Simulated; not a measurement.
Consider Mg2CuO2F (built on the sites of a database entry of Ba2CuClO2), space group R-3m.

```
Mg Cu F O
1.0
     1.59567    0.92126    7.94429
    -1.59567    0.92126    7.94429
     0.00000   -1.84252    7.94429
Mg Cu F O
2 1 1 2
Direct
  0.26890 0.26890 0.26890
  0.73110 0.73110 0.73110
  0.50000 0.50000 0.50000
  0.00000 0.00000 0.00000
  0.42322 0.42322 0.42322
  0.57678 0.57678 0.57678
```

Level of theory: DFT PBEsol, scalar-relativistic, plane waves, PAW. Settings: cutoff 420 eV, 9×9×9 k-mesh, fixed occupations. The starting cell was built on a prototype and not taken from a measurement, so the phase need not exist.

**Question.** Predict the Born charge (rows field, columns displacement).

Neutrality makes the Born charges add up to zero. Symmetry leaves 4 kinds of site among the 6 atoms, and equivalent atoms share their principal values. Mean Born charge (rows field, columns displacement): Mg1 2.07, Cu3 0.59, F4 -1.40, O5 -1.66 e.

Born charge (rows field, columns displacement) (e), principal values of the symmetric part by kind of site:

```
atom  atoms with these values    low  middle   high   mean
 Mg1                        2   2.01    2.01   2.18   2.07
 Cu3                        1   0.30    0.30   1.16   0.59
  F4                        1  -1.78   -1.20  -1.20  -1.40
  O5                        2  -1.87   -1.56  -1.56  -1.66
```

In full for F4:

```
-1.20  0.00  0.00
 0.00 -1.20  0.00
 0.00  0.00 -1.78
```

Cost of the run (DFPT phonons, PBEsol, Mg2CuO2F, 6 atoms, k-mesh 9×9×9, cutoff 420 eV): 3.5 min of wall time on 8 threads of Arm Neoverse V2, shared host.

[Logs are printed without paths, hosts, clocks, repeated set-up lines and the standing remarks that a program may print on its own settings, such as how far it seeks lower states.]

[Hosts, paths, dates, database ids (printed as entryN), source tags and the programs' standing remarks are cut or masked in the printed files.]
